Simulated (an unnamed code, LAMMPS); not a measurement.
**Liquid Cu47Zr53 (at. %) at 1800 K (62 atoms): cheaper and dearer calculations compared**

Aim: see how far forces, energy and pressure of liquid Cu47Zr53 (at. %) at 1800 K (62 atoms) move when the settings change, and what each change costs. A setting counts as converged where the r.m.s. difference of forces stays under 1 % of the r.m.s. force.

Main program and level: unnamed code; Kohn-Sham DFT, PBE, PAW (set soft_2), plane waves.

## Step 1: Starting point

The cell holds 62 atoms: 29 Cu and 33 Zr. Its edges and angles: a = 10.698 Å, b = 10.698 Å, c = 10.698 Å, α = 90.0°, β = 90.0°, γ = 90.0°. 62 atoms (29 Cu, 33 Zr) placed at random at 6.55 g/cm³, melted at 2200 K for 10 ps at fixed volume with the Finnis-Sinclair Cu-Zr potential (Mendelev, file CuZr_mm.eam.fs of the LAMMPS distribution). Snapshot at the end of a hold of 10 ps at 1800 K and zero pressure.

Limits known from the start: The network of bonds at the start is that of the classical potential that made the cell, and needn't be the one that DFT or experiment would give. The electron count is odd and the run has no spin polarisation.

## Step 2: The classical run that made the cell

A classical potential supplies the starting structure, since it reaches far longer times than DFT.

This step: classical MD, Finnis-Sinclair Cu-Zr potential (Mendelev, file CuZr_mm.eam.fs of the LAMMPS distribution) (LAMMPS 22 Jul 2025 - Update 4).

File in.lmp:

```
# melt-quench of Cu29Zr33
units metal
atom_style atomic
boundary p p p
region box block 0 10.7139 0 10.7139 0 10.7139
create_box 2 box
mass 1 63.5460   # Cu
mass 2 91.2240   # Zr
create_atoms 1 random 29 119241 NULL overlap 1.95 maxtry 2000
create_atoms 2 random 33 119248 NULL overlap 1.95 maxtry 2000
pair_style eam/fs
pair_coeff * * CuZr_mm.eam.fs Cu Zr
neigh_modify delay 0 every 1 check yes
thermo_style custom step time temp pe press density
thermo_modify norm yes
timestep 0.002
thermo 100
min_style cg
minimize 1e-4 1e-4 200 2000
reset_timestep 0
velocity all create 2200 119242 mom yes dist gaussian
fix lim all nve/limit 0.05
fix lan all langevin 2200 2200 0.2 119243 zero yes
thermo 500
run 1000 post no
unfix lim
unfix lan
thermo 833
fix md all nvt temp 2200 2200 0.2
run 5000 post no
unfix md
thermo 833
fix md all npt temp 2200 1800 0.2 iso 0 0 2
run 2500 post no
unfix md
compute msd all msd com yes
thermo 1250
fix md all npt temp 1800 1800 0.2 iso 0 0 2
run 5000 post no
print "== T1800: mean square displacement over the hold $(c_msd[4]:%.2f) A^2"
unfix md
uncompute msd
write_dump all custom T1800.dump id type xs ys zs modify sort id
```

The run is started by

```bash
$ lmp -in in.lmp -log none -nocite
```

Numbers of over 12 decimals in the logs are rounded to 6 here.

What it wrote:

```text
LAMMPS (22 Jul 2025 - Update 4)
Created orthogonal box = (0 0 0) to (10.7139 10.7139 10.7139)
Created 29 atoms
Created 33 atoms
   Step          Time           Temp          PotEng         Press         Density
         0   0              0             -2.556609       367525.62      6.5529493
        85   0.17           0             -4.849175      -67830.224      6.5529493
Minimization stats:
  Stopping criterion = energy tolerance
  Energy initial, next-to-last, final =
     -2.55660901749838  -4.84876910425314  -4.84917498597027
  Force two-norm initial, final = 100.16142 0.41292498
  Iterations, force evaluations = 85 112
   Step          Time           Temp          PotEng         Press         Density
         0   0              2200          -4.849175      -52764.38       6.5529493
       500   1              1908.4387     -4.5668939     -5285.982       6.5529493
[... 6 lines left out ...]
      3332   6.664          2158.4359     -4.4703777      21005.929      6.5529493
      4165   8.33           2131.693      -4.5290876      6607.3147      6.5529493
      4998   9.996          2211.5392     -4.4996235     -10820.309      6.5529493
      5831   11.662         2116.1349     -4.5246448     -918.62899      6.5529493
[... 1 line left out ...]
   Step          Time           Temp          PotEng         Press         Density
[... 5 lines left out ...]
   Step          Time           Temp          PotEng         Press         Density
[... 2 lines left out ...]
     10000   20             1762.6588     -4.6011011      13799.314      6.7668694
     11250   22.5           2116.5528     -4.6241929      2570.9569      6.6955128
     12500   25             2047.4771     -4.6618079      4155.5327      6.7316601
     13500   27             1797.5762     -4.5893637     -13175.458      6.5821768
== T1800: mean square displacement over the hold 20.47 A^2
```

## Step 3: Plane-wave single point

This run is the reference for what follows, at a cutoff of 420 eV.

File input.yaml:

```yaml
crystal:
  lattice:
    - [10.69802, 0.0, 0.0]
    - [0.0, 10.69802, 0.0]
    - [0.0, 0.0, 10.69802]
  atoms:
    - { symbol: Cu, position: [0.03146, 0.55813, 0.42301] }
    - { symbol: Cu, position: [0.57123, 0.00862, 0.65947] }
    - { symbol: Cu, position: [0.89971, 0.14511, 0.93306] }
    - { symbol: Cu, position: [0.15413, 0.3957, 0.47132] }
    - { symbol: Cu, position: [0.87545, 0.54626, 0.0995] }
    - { symbol: Cu, position: [0.7427, 0.3692, 0.61792] }
    - { symbol: Cu, position: [0.25647, 0.99925, 0.97866] }
    - { symbol: Cu, position: [0.54114, 0.6253, 0.28751] }
    - { symbol: Cu, position: [0.48136, 0.01459, 0.93995] }
    - { symbol: Cu, position: [0.56773, 0.39404, 0.60673] }
    - { symbol: Cu, position: [0.77343, 0.63229, 0.58914] }
    - { symbol: Cu, position: [0.44166, 0.48299, 0.42776] }
    - { symbol: Cu, position: [0.85239, 0.71127, 0.38688] }
    - { symbol: Cu, position: [0.91252, 0.93936, 0.0374] }
    - { symbol: Cu, position: [0.56061, 0.309, 0.35568] }
    - { symbol: Cu, position: [0.98419, 0.29101, 0.58178] }
    - { symbol: Cu, position: [0.84592, 0.03605, 0.58947] }
    - { symbol: Cu, position: [0.9059, 0.24958, 0.33191] }
    - { symbol: Cu, position: [0.63542, 0.48143, 0.08186] }
    - { symbol: Cu, position: [0.67785, 0.04721, 0.01962] }
    - { symbol: Cu, position: [0.96007, 0.49851, 0.62207] }
    - { symbol: Cu, position: [0.58456, 0.76432, 0.71727] }
    - { symbol: Cu, position: [0.18779, 0.35072, 0.75249] }
    - { symbol: Cu, position: [0.24442, 0.57785, 0.33578] }
    - { symbol: Cu, position: [0.2633, 0.89146, 0.62431] }
    - { symbol: Cu, position: [0.27525, 0.99067, 0.24602] }
    - { symbol: Cu, position: [0.52426, 0.63169, 0.59975] }
    - { symbol: Cu, position: [0.15471, 0.8324, 0.37716] }
    - { symbol: Cu, position: [0.4999, 0.79993, 0.21085] }
    - { symbol: Zr, position: [0.66413, 0.87835, 0.46957] }
    - { symbol: Zr, position: [0.32162, 0.24096, 0.28003] }
    - { symbol: Zr, position: [0.88563, 0.70523, 0.8559] }
    - { symbol: Zr, position: [0.21064, 0.26254, 0.9686] }
    - { symbol: Zr, position: [0.84819, 0.9745, 0.32893] }
    - { symbol: Zr, position: [0.11562, 0.10801, 0.45391] }
    - { symbol: Zr, position: [0.79122, 0.26433, 0.11479] }
    - { symbol: Zr, position: [0.93514, 0.40084, 0.87216] }
    - { symbol: Zr, position: [0.23964, 0.5812, 0.6248] }
    - { symbol: Zr, position: [0.08475, 0.07295, 0.73047] }
    - { symbol: Zr, position: [0.56743, 0.67511, 0.00401] }
    - { symbol: Zr, position: [0.03688, 0.71728, 0.18034] }
    - { symbol: Zr, position: [0.36952, 0.76509, 0.79458] }
    - { symbol: Zr, position: [0.75192, 0.94673, 0.82866] }
    - { symbol: Zr, position: [0.41449, 0.46285, 0.84116] }
    - { symbol: Zr, position: [0.05584, 0.40191, 0.23009] }
    - { symbol: Zr, position: [0.40151, 0.76787, 0.44974] }
    - { symbol: Zr, position: [0.26367, 0.77534, 0.11921] }
    - { symbol: Zr, position: [0.6834, 0.51765, 0.82587] }
    - { symbol: Zr, position: [0.10943, 0.85725, 0.90803] }
    - { symbol: Zr, position: [0.71897, 0.17727, 0.50298] }
    - { symbol: Zr, position: [0.74994, 0.768, 0.16121] }
    - { symbol: Zr, position: [0.51541, 0.26302, 0.07745] }
    - { symbol: Zr, position: [0.16383, 0.52789, 0.95196] }
    - { symbol: Zr, position: [0.34141, 0.31399, 0.54858] }
    - { symbol: Zr, position: [0.06065, 0.12483, 0.16595] }
    - { symbol: Zr, position: [0.65698, 0.22087, 0.81537] }
    - { symbol: Zr, position: [0.32934, 0.15681, 0.7556] }
    - { symbol: Zr, position: [0.41258, 0.05251, 0.49168] }
    - { symbol: Zr, position: [0.36459, 0.51137, 0.11798] }
    - { symbol: Zr, position: [0.99667, 0.82454, 0.58092] }
    - { symbol: Zr, position: [0.51304, 0.05247, 0.24325] }
    - { symbol: Zr, position: [0.80319, 0.46021, 0.31966] }
kpoints:
  mp_grid: { grid: [2, 2, 2] }
hamiltonian:
  xc: pbe
scf:
  occupations: { method: fermi_dirac, width: 0.1 }
output:
  forces: true
  stress: true
  populations: true
  dos:
    method: { smearing: { sigma: 0.15 } }
    de: 0.1
    projected: { site_lists: { Cu: [Cu], Zr: [Zr] } }
  eigenvalues: true
  write_density: true
  write_potential: true
  volumetric_format: npy
```

The run is started by

```bash
$ dft run input.yaml --threads 4 --pin off --max-ram 8192MiB --backend cpu --events-out ev --progress --plain --runs-dir out
```

What it wrote:

```text
Engine: dft, x86_64-unknown-linux-gnu
Pseudopotentials: kind: paw
Pseudopotential: Cu, paw, valence charge 19, recommended cutoff 420 eV (normal), Cu.paw
Pseudopotential: Zr, paw, valence charge 12, recommended cutoff 420 eV (normal), Zr.paw
[... 5 lines on functional and potentials left out ...]
Crystal: 62 atoms, lattice volume = 1224.363 Å³
Basis set: ecut = 420 eV, 23847 PW (Γ), exchange–correlation on 144×144×144 points (8 copies of the dense FFT grid, shifted against one another)
Bands: 569, of which v1, the nominal top of the filled ones, is band 474 counted from 1 (473 counted from 0)
Symmetry: 1 space group operations
Space group: P1 (ITA 1), of the structure as read, at distance tolerance 1.1e-4 Å
k-points: 8
[... 5 lines on functional and potentials left out ...]
Initial density: superposition of atomic densities (neutral atoms: chi_scale 0, normalization atom), corrected by the library's trained network
Initial wavefunctions: pseudopotential atomic-orbital guess
Functional: x = pbe(κ = 0.804, μ = 0.219515), c = pbe(β = 0.066725)
SCF iter   1: F=—  HF=-330177.988470 eV  |F-HF|=—  |Δ(HF+E_count)|=         —  Δρ=5.67e-3  dr2=2.03e0  ethr=1.77e-3  ⟨swp⟩=5.1  Hψ=14308  notcnv=0  defer=8
preconditioner: auto → Kerker (q_TF=auto, 2.614 Å⁻¹)  [metal: Δε(μ)=0.012 eV  Ē_g=4.438 eV  σ=0.100 eV  W_gap=0.03  n_scr=364 (ndim 8)  ℏωp=22.5 eV  f_vac=0.000  D(μ)=67.68/eV (n_scr^D=618)]
SCF iter   2: F=—  HF=-330177.926649 eV  |F-HF|=—  |Δ(HF+E_count)|=   6.18e-2  Δρ=2.79e-3  dr2=5.05e-1  ethr=2.15e-4  ⟨swp⟩=1.0  Hψ=5240  notcnv=0  defer=8
SCF iter   3: F=—  HF=-330177.906399 eV  |F-HF|=—  |Δ(HF+E_count)|=   2.03e-2  Δρ=1.73e-3  dr2=3.96e-2  ethr=5.34e-5  ⟨swp⟩=1.0  Hψ=4487  notcnv=0  defer=8
SCF iter   4: F=—  HF=-330177.901592 eV  |F-HF|=—  |Δ(HF+E_count)|=   4.81e-3  Δρ=5.18e-4  dr2=4.70e-3  ethr=4.18e-6  ⟨swp⟩=2.0  Hψ=7782  notcnv=0  defer=8
SCF iter   5: F=—  HF=-330177.901114 eV  |F-HF|=—  |Δ(HF+E_count)|=   4.78e-4  Δρ=1.24e-4  dr2=2.83e-4  ethr=4.96e-7  ⟨swp⟩=2.0  Hψ=5986  notcnv=0  defer=8
SCF iter   6: F=—  HF=-330177.901107 eV  |F-HF|=—  |Δ(HF+E_count)|=   7.48e-6  Δρ=1.09e-4  dr2=1.13e-4  ethr=2.98e-8  ⟨swp⟩=2.0  Hψ=8165  notcnv=0  defer=8
SCF iter   7: F=—  HF=-330177.901016 eV  |F-HF|=—  |Δ(HF+E_count)|=   9.09e-5  Δρ=4.14e-5  dr2=2.12e-5  ethr=1.20e-8  ⟨swp⟩=2.0  Hψ=8009  notcnv=0  defer=8
SCF iter   8: F=—  HF=-330177.902834 eV  |F-HF|=—  |Δ(HF+E_count)|=   1.82e-3  Δρ=1.18e-5  dr2=3.63e-6  ethr=2.24e-9  ⟨swp⟩=2.0  Hψ=7868  notcnv=0  defer=8
SCF iter   9: F=—  HF=-330177.902834 eV  |F-HF|=—  |Δ(HF+E_count)|=   1.73e-7  Δρ=9.44e-6  dr2=1.03e-6  ethr=3.83e-10  ⟨swp⟩=2.0  Hψ=8126  notcnv=0  defer=8
SCF iter  10: F=—  HF=-330177.902834 eV  |F-HF|=—  |Δ(HF+E_count)|=   1.62e-7  Δρ=3.88e-6  dr2=2.40e-7  ethr=1.09e-10  ⟨swp⟩=2.0  Hψ=7967  notcnv=0  defer=8
SCF iter  11: F=-330177.902834 eV  HF=-330177.902834 eV  |F-HF|=3.03e-8  |Δ(HF+E_count)|=   2.34e-8  Δρ=1.38e-6  dr2=3.93e-8  ethr=1.06e-11  ⟨swp⟩=12.0  Hψ=25368  notcnv=0
SCF 1 converged in 11 iterations: F = -330177.902834 eV  dr2 = 3.93e-8
  greatest PAW one-centre occupation: 1.000 electrons in one spin orbital (limit 2), on the Cu atom at site 9 (counted from 0), in its partial waves of l = 0
SCF converged after 11 iterations
Free energy (F): -330177.902834 eV
Harris-Foulkes:  -330177.902834 eV  (|F-HF|=3.03e-8)
Internal energy: -330175.668110 eV  (E = F + TS)
E sigma→0 (E₀):  -330176.785472 eV
Entropy (-TS):   -2.234724 eV (-36.044 meV/atom)
Fermi energy:    13.105133 eV
--- Per-component energies (eV) ---
  E_band       = -16131.433557
  E_kinetic    = 19643.412240
  E_local      = -188042.243537  (includes V_loc(G=0)·N_el)
  E_nonlocal   = 13883.372836
  E_hartree    = 81821.083024
  E_xc         = -7906.617361
  E_vxc        = -9617.742467  (∫ρ·V_xc dr)
  E_paw        = -145643.214394  (= ΣΔE_a)
  E_vpaw       = -15640.432397  (= ΣTr[D̂ρ^β])
  E_aug_tail   = 0.008815  (compensation charges beyond the density's cutoff)
  E_ewald      = -103931.469732
  E_smearing   = -2.234724  (= −TS)
  E_closure    = -0.000000  (closes the sum)
  Σ components = -330177.902834   (vs F -330177.902834, Δ=0.00e0)
--- Forces (eV/Å), atoms counted from 1 ---
  atom   1  Cu    -0.87045647     2.02952401    -0.44178723
  atom   2  Cu     0.23098650    -0.00394324     1.28285607
  atom   3  Cu     0.34588596    -0.30524826    -0.34880960
  atom   4  Cu    -1.19520003    -0.64789754    -0.54556498
  atom   5  Cu    -0.23214681    -0.48087265    -1.16870219
  atom   6  Cu     8.41976106     0.71340269     1.13837050
  atom   7  Cu     1.33691115     1.71290089     0.68188981
  atom   8  Cu     1.35015795    -2.52952114     0.62756627
  atom   9  Cu    -0.30901433    -0.24373029    -0.49159139
  atom  10  Cu    -6.83208213     1.22082460    -0.35345004
  atom  11  Cu    -0.09281445     0.18503101     0.27852835
  atom  12  Cu    -0.18040985     1.13654774    -0.34029060
  atom  13  Cu     0.33144808     0.17397137     0.03283949
  atom  14  Cu    -0.50658985    -0.29640481     0.43033459
[...]
atom  61  Zr     2.11791518    -0.91532626    -0.42978324
  atom  62  Zr    -1.97010131     1.50045621     1.35120322
  max |Σ_I F_I| component: 3.14e-5 eV/Å
--- Stress (GPa, compression-positive) ---
        0.491158      -1.160176       0.225310
       -1.160176      -0.198207       0.171509
        0.225310       0.171509      -3.194945
  P = ⅓ Tr σ = -0.9673 GPa (-9.673 kbar)
--- Band table (eV; the first three rows and the last of 8) ---
  k-point 0: bands = ["-100.2731", "-100.2162", "-100.2032", "-100.1649", [... 553 levels ...], "16.1771", "16.2345", "16.3125", "16.3128", "16.3399", "16.3596", "16.4121", "16.4376", "16.4678", "16.5371", "16.5625", "16.6140"]
[...]
--- Löwdin populations: 62 sites ---
  site symbol       q [e]
     0     Cu     18.7751
     1     Cu     18.6782
     2     Cu     18.7056
[...]
61     Zr     12.0773
  spilling = 0.007568 (of n_electrons = 947.000000)
```

Run time: 15 min. Hardware: 4 threads of AMD EPYC 7571, shared host; peak memory 6 GiB.

In the SCF lines HF is the Harris–Foulkes energy and dr2 the Hartree energy of the density residual, in eV; the loop may stop once dr2 is under the threshold and the program's other checks hold. Hψ counts applications of the Hamiltonian.

The program notes that it cut back its work space to fit the memory limit.

Numbers from this run:

- free energy: -330177.9028 eV
- free energy per atom: -5325.4500 eV/atom
- SCF cycles: 11
- pressure: -0.9673 GPa
- r.m.s. force component: 1.354 eV/Å
- longest force: 8.526 eV/Å
- Fermi energy: 13.11 eV
- levels partly filled by over 2 per cent: 211
- spilling of the projection: 0.007568

The r.m.s. force component of 1.4 eV/Å and the pressure of -0.97 GPa set the scale for the differences below.

## Step 4: Cutoff 300 eV

The basis is cut, and this run measures the price in accuracy. It goes from 420 to 300 eV.

input.yaml, the sections that differ from step 3:

```yaml
output:
  forces: true
  stress: true
  populations: intrinsic
  dos:
    method: { smearing: { sigma: 0.1 } }
    de: 0.1
    projected: { site_lists: { Cu: [Cu], Zr: [Zr] } }
  eigenvalues: true
basis:
  ecutwfc: "300 eV"
# crystal, kpoints, hamiltonian, scf: as in step 3
```

What it wrote:

```text
Warning: basis.ecutwfc = 300 eV is below the records' recommended 420 eV, and the density's cutoff is lower with it unless basis.ecutrho_ratio is high enough to keep the records' density cutoff: compare with a run at a higher cutoff
[...]
Crystal: 62 atoms, lattice volume = 1224.363 Å³
Basis set: ecut = 300 eV, 14411 PW (Γ), exchange–correlation on 128×128×128 points (8 copies of the dense FFT grid, shifted against one another)
Bands: 569, of which v1, the nominal top of the filled ones, is band 474 counted from 1 (473 counted from 0)
Symmetry: 1 space group operations
[...]
k-points: 8
[...]
SCF iter   1: F=—  HF=-330169.748578 eV  |F-HF|=—  |Δ(HF+E_count)|=         —  Δρ=6.52e-3  dr2=2.16e0  ethr=1.77e-3  ⟨swp⟩=4.9  Hψ=13895  notcnv=0  defer=8
[...]
SCF iter  11: F=-330169.310182 eV  HF=-330169.310182 eV  |F-HF|=7.83e-8  |Δ(HF+E_count)|=   1.63e-8  Δρ=2.62e-6  dr2=7.50e-8  ethr=1.06e-11  ⟨swp⟩=7.8  Hψ=13475  notcnv=0
SCF 1 converged in 11 iterations: F = -330169.310182 eV  dr2 = 7.50e-8
[...]
SCF converged after 11 iterations
Free energy (F): -330169.310182 eV
[...]
Internal energy: -330167.078961 eV  (E = F + TS)
E sigma→0 (E₀):  -330168.194572 eV
Entropy (-TS):   -2.231221 eV (-35.987 meV/atom)
Fermi energy:    13.084579 eV
[...]
--- Forces (eV/Å), atoms counted from 1 ---
  atom   1  Cu    -0.86485389     1.95950794    -0.41373516
  atom   2  Cu     0.26692467     0.00395517     1.30323345
  atom   3  Cu     0.35116755    -0.27887725    -0.39206401
  atom   4  Cu    -1.24270264    -0.61041696    -0.54909497
  atom   5  Cu    -0.21365675    -0.46621452    -1.16944531
  atom   6  Cu     8.48893344     0.74054037     1.16801041
  atom   7  Cu     1.33169779     1.72662612     0.71561205
  atom   8  Cu     1.35108393    -2.47888423     0.59635405
  atom   9  Cu    -0.27634602    -0.25909645    -0.49076274
  atom  10  Cu    -6.86719811     1.16877129    -0.33294660
  atom  11  Cu    -0.13332090     0.18224431     0.30233491
  atom  12  Cu    -0.16195321     1.14013829    -0.40211607
  atom  13  Cu     0.30405993     0.20793177    -0.00525320
  atom  14  Cu    -0.50433458    -0.31251942     0.44821448
[...]
atom  61  Zr     2.13129726    -0.91186395    -0.41430643
  atom  62  Zr    -1.96972722     1.53074204     1.36511834
  max |Σ_I F_I| component: 4.04e-5 eV/Å
--- Stress (GPa, compression-positive) ---
        0.741253      -1.172536       0.216890
       -1.172536       0.037999       0.135361
        0.216890       0.135361      -2.970958
  P = ⅓ Tr σ = -0.7306 GPa (-7.306 kbar)
--- Band table (eV; the first three rows and the last of 8) ---
[...]
--- intrinsic populations: 62 sites ---
  site symbol       q [e]
     0     Cu     18.8528
     1     Cu     18.7347
     2     Cu     18.7569
[...]
61     Zr     12.2954
  spilling = 0.000000 (of n_electrons = 947.000000)
```

Wall time 11 min (4 threads); peak memory 5.5 GiB.

The program notes that the cutoff lies under the one recommended for these potentials.

Forces differ from the reference by 25 meV/Å r.m.s., 1.9 % of their size, over a tolerance of 1 %; the energy by +139 meV/atom and the pressure by +0.24 GPa. The setting is coarser than the default on purpose.

(Continued in part 2 of 2.)

[Logs are printed without paths, hosts, clocks, repeated set-up lines and the standing remarks that a program may print on its own settings, such as how far it seeks lower states.]

[Hosts, paths, dates, database ids (printed as entryN), source tags and the programs' standing remarks are cut or masked in the printed files.]
